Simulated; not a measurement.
# ZnSn2 (built on the sites of a database entry of Hf2Zn): phonon inputs changed

Aim: a phonon run on ZnSn2 (built on the sites of a database entry of Hf2Zn) at the usual settings, then tests of other inputs against it.

Method: DFT PBEsol, scalar-relativistic, plane waves, PAW.

Report form: the programs' logs are mostly left out.

The structure was built from a prototype and need not be the compound's stable phase.

## Step 1: Set-up

It takes space group I4/mmm (No. 139, tetragonal). Conventional cell: a = 3.342 Å, b = 3.342 Å, c = 12.120 Å, α = 90.00°, β = 90.00°, γ = 90.00°. Nearest to Sn lie 4 Zn at 2.97 Å. Zn has 8 Sn at 2.97 Å nearest. Farther neighbours are not listed.

Coordinates:

```cif
data_structure
_symmetry_space_group_name_H-M 'I4/mmm'
_symmetry_Int_Tables_number 139
_cell_length_a 3.3422
_cell_length_b 3.3422
_cell_length_c 12.1202
_cell_angle_alpha 90.000
_cell_angle_beta 90.000
_cell_angle_gamma 90.000
_cell_volume 135.39
loop_
_atom_site_label
_atom_site_type_symbol
_atom_site_symmetry_multiplicity
_atom_site_Wyckoff_symbol
_atom_site_fract_x
_atom_site_fract_y
_atom_site_fract_z
_atom_site_occupancy
Sn1 Sn 4 e 0.50000 0.50000 0.14830 1
Zn1 Zn 2 a 0.00000 0.00000 0.00000 1
```

## Step 2: Linear response at the zone centre

The cell comes from relaxations at this level that are not shown. The zone centre comes first: it holds the modes that light can see, as far as symmetry allows. No field response is asked, since the mesh shows no gap.

Contents of input.yaml:

```yaml
crystal:
  lattice:
    - [-1.671120863, 1.671120863, 6.0600891015]
    - [1.671120863, -1.671120863, 6.0600891015]
    - [1.671120863, 1.671120863, -6.0600891015]
  atoms:
    - { symbol: Sn, position: [0.6483029203, 0.6483029203, 0.0] }
    - { symbol: Sn, position: [0.3516970797, 0.3516970797, 0.0] }
    - { symbol: Zn, position: [0.0, 0.0, 0.0] }
kpoints:
  mp_grid: { grid: [20, 20, 20] }
hamiltonian:
  xc: pbesol
scf:
  occupations: { method: methfessel_paxton, width: 0.2 }
output:
  eigenvalues: true
phonons:
  method: dfpt
```

The run is started by

```bash
$ dft run input.yaml --threads 4 --pin off --max-ram 14336MiB --backend cpu --events-out ev --progress --plain --runs-dir out
```

The job ended after 3.8 min (4 threads of Intel Xeon 6975P-C (Granite Rapids), shared host; peak memory 6.2 GiB; 14 min of CPU time).

This step gave:

```
volume per atom                                         : 22.56 Å³
gap on the k-mesh                                       : 0 eV
sum-rule residual before enforcement                    : 1.05e-4 eV/Å²
point group                                             : 4/mmm
highest optical mode at the zone centre (no LO-TO term) : 124.6 cm⁻¹
lowest optical zone-centre mode                         : 37.03 cm⁻¹
```

Patterns of degenerate modes are one choice out of their space. Modes at Γ, with each element's share of the kinetic energy:

| mode | frequency (cm⁻¹) | symmetry | Sn % | Zn % |
| --- | --- | --- | --- | --- |
| 1 | 0.0 | acoustic | 78 | 22 |
| 2 | 0.0 | acoustic | 78 | 22 |
| 3 | 0.0 | acoustic | 78 | 22 |
| 4 | 37.0 | Eg | 100 | 0 |
| 5 | 37.0 | Eg | 100 | 0 |
| 6 | 91.8 | Eu | 22 | 78 |
| 7 | 91.8 | Eu | 22 | 78 |
| 8 | 98.5 | A1g | 100 | 0 |
| 9 | 124.6 | A2u | 22 | 78 |

Displacements in mode 4 (37.0 cm⁻¹), the largest set to 1:
```
Sn1 -0.02  1.00  0.00
Sn2  0.02 -1.00  0.00
Zn3  0.00  0.00  0.00
```

Displacements in mode 9 (124.6 cm⁻¹), the largest set to 1:
```
Sn1  0.00  0.00 -0.28
Sn2  0.00  0.00 -0.28
Zn3  0.00  0.00  1.00
```

Before it was imposed, the acoustic sum rule was missed by 1.0e-4 eV/Å². Small misses are needed for a sound result but don't prove that mesh and cutoff are converged. The lowest optical mode is real, 37.0 cm⁻¹.

## Step 3: Response at finite wavevector

Stability and thermal properties need the whole zone. Linear response on a 2×2×2 q mesh gives force constants as far as a supercell of that size would.

input.yaml, as its differences from that of step 2:

```diff
@@ -19 +19,10 @@
   method: dfpt
+  qmesh: [2, 2, 2]
+  temperatures: { t_max: 1000, t_step: 50 }
+  qpath:
+    path:
+      - [[0.0, 0.0, 0.0], [0.0, 0.0, 0.5], [0.25, 0.25, 0.25], [0.0, 0.5, 0.0], [0.0, 0.0, 0.0], [0.5, 0.5, -0.5], [0.26901068, 0.73098932, -0.26901068]]
+      - [[-0.26901068, 0.26901068, 0.26901068], [0.0, 0.0, 0.0]]
+      - [[0.0, 0.0, 0.5], [-0.03802137, 0.03802137, 0.5]]
+      - [[0.5, 0.5, -0.03802137], [0.5, 0.5, -0.5]]
+    npoints: 10
```

Wall time 21 min (4 threads); peak memory 8.7 GiB.

This step gave:

| Property | Result |
| --- | --- |
| sum-rule residual before enforcement | 1.03e-4 eV/Å² |
| lowest frequency on the path | -23.86 cm⁻¹ |
| highest frequency on the path or at a solved wavevector | 129.9 cm⁻¹ |
| lowest mode on the q mesh (acoustic modes at Γ apart) | -7.66 cm⁻¹ |

Frequencies (cm⁻¹) solved at each irreducible wavevector; negative means imaginary. Frequencies by wavevector, by row:

| q in reciprocal lattice units | star | mode 1 | mode 2 | mode 3 | mode 4 | mode 5 | mode 6 | mode 7 | mode 8 | mode 9 |
| --- | --- | --- | --- | --- | --- | --- | --- | --- | --- | --- |
| 0 0 0 | 1 | 0 | 0 | 0 | 37 | 37 | 91.8 | 91.8 | 98.5 | 124.6 |
| 0 0 -0.5 | 2 | -7.7 | 46.9 | 62.2 | 63.7 | 72.5 | 82.4 | 99.1 | 121.3 | 124.3 |
| 0 -0.5 0 | 4 | 11 | 34.1 | 34.4 | 60.5 | 60.7 | 76.7 | 104.2 | 120.5 | 129.9 |
| -0.5 -0.5 -0.5 | 1 | 24.2 | 24.2 | 31.1 | 31.1 | 71.8 | 79.7 | 88.8 | 88.8 | 127.2 |

Symmetry leaves 4 wavevectors to solve. The lowest mode among them, the acoustic zeros apart, lies at q = (0, 0, -0.5) and is slightly imaginary, 7.7i cm⁻¹, too near zero to call. Between them the interpolated path dips to 24i cm⁻¹.

## Step 4: Test: one atom moved

The change under test: one atom moved. Away from rest the second derivatives are not those of a minimum. Against the base run the input also has no q mesh and a cap on SCF iterations.

Contents of input.yaml:

```yaml
crystal:
  lattice:
    - [-1.671120863, 1.671120863, 6.0600891015]
    - [1.671120863, -1.671120863, 6.0600891015]
    - [1.671120863, 1.671120863, -6.0600891015]
  atoms:
    - { symbol: Sn, position: [0.6483029203, 0.6722389508, 0.0239360305] }
    - { symbol: Sn, position: [0.3516970797, 0.3516970797, 0.0] }
    - { symbol: Zn, position: [0.0, 0.0, 0.0] }
kpoints:
  mp_grid: { grid: [20, 20, 20] }
hamiltonian:
  xc: pbesol
scf:
  occupations: { method: methfessel_paxton, width: 0.2 }
  max_iter: 100
output:
  eigenvalues: true
phonons:
  method: dfpt
```

Wall time 12 min (4 threads); peak memory 9.4 GiB.

The run was cut off at the time limit after its SCF cycle had converged; no result of it is taken.

The program's message: “Warning: RAYON”

The fault put into the input: an atom off its rest position.

## Step 5: Test: cold smearing 0.2 eV

The change under test: cold smearing 0.2 eV. Smearing changes how the states near the Fermi level or the gap screen a displacement.

Contents of input.yaml:

```yaml
crystal:
  lattice:
    - [-1.671120863, 1.671120863, 6.0600891015]
    - [1.671120863, -1.671120863, 6.0600891015]
    - [1.671120863, 1.671120863, -6.0600891015]
  atoms:
    - { symbol: Sn, position: [0.6483029203, 0.6483029203, 0.0] }
    - { symbol: Sn, position: [0.3516970797, 0.3516970797, 0.0] }
    - { symbol: Zn, position: [0.0, 0.0, 0.0] }
kpoints:
  mp_grid: { grid: [20, 20, 20] }
hamiltonian:
  xc: pbesol
scf:
  occupations: { method: cold, width: 0.2 }
output:
  eigenvalues: true
phonons:
  method: dfpt
  qmesh: [2, 2, 2]
  temperatures: { t_max: 1000, t_step: 50 }
  qpath:
    path:
      - [[0.0, 0.0, 0.0], [0.0, 0.0, 0.5], [0.25, 0.25, 0.25], [0.0, 0.5, 0.0], [0.0, 0.0, 0.0], [0.5, 0.5, -0.5], [0.26901068, 0.73098932, -0.26901068]]
      - [[-0.26901068, 0.26901068, 0.26901068], [0.0, 0.0, 0.0]]
      - [[0.0, 0.0, 0.5], [-0.03802137, 0.03802137, 0.5]]
      - [[0.5, 0.5, -0.03802137], [0.5, 0.5, -0.5]]
    npoints: 10
```

Wall time 12 min (4 threads); peak memory 8.7 GiB.

The run was cut off at the time limit after its SCF cycle had converged; no result of it is taken.

The program's message: “Warning: rende”

## Step 6: Results

```yaml
highest_optical_mode_at_the_zone_centre_no_lo_to_term_base: 125 cm⁻¹
lowest_optical_zone_centre_mode_base: 37.0 cm⁻¹
```

**Reading.** With one atom moved the run was stopped at its time limit after 693 s, which says nothing on the setting. With cold smearing 0.2 eV the run was stopped at its time limit after 729 s, which says nothing on the setting. The q mesh stands for a supercell only 6.7 Å across, so branches between the solved wavevectors are rough. With no gap, or one that is small against the smearing, the frequencies hang on the k mesh and the smearing, most of all near Kohn anomalies. Spin-orbit coupling is left out, which can matter for the heavy elements here. A phonon run warned that its eigensolver left some bands unconverged in a pass. The starting cell was built on a prototype and not taken from a measurement, so the phase need not exist. These are harmonic frequencies at zero temperature: anharmonic shifts, linewidths and thermal expansion are left out.

[Logs are printed without paths, hosts, clocks, repeated set-up lines and the standing remarks that a program may print on its own settings, such as how far it seeks lower states.]

[Hosts, paths, dates, database ids (printed as entryN), source tags and the programs' standing remarks are cut or masked in the printed files.]
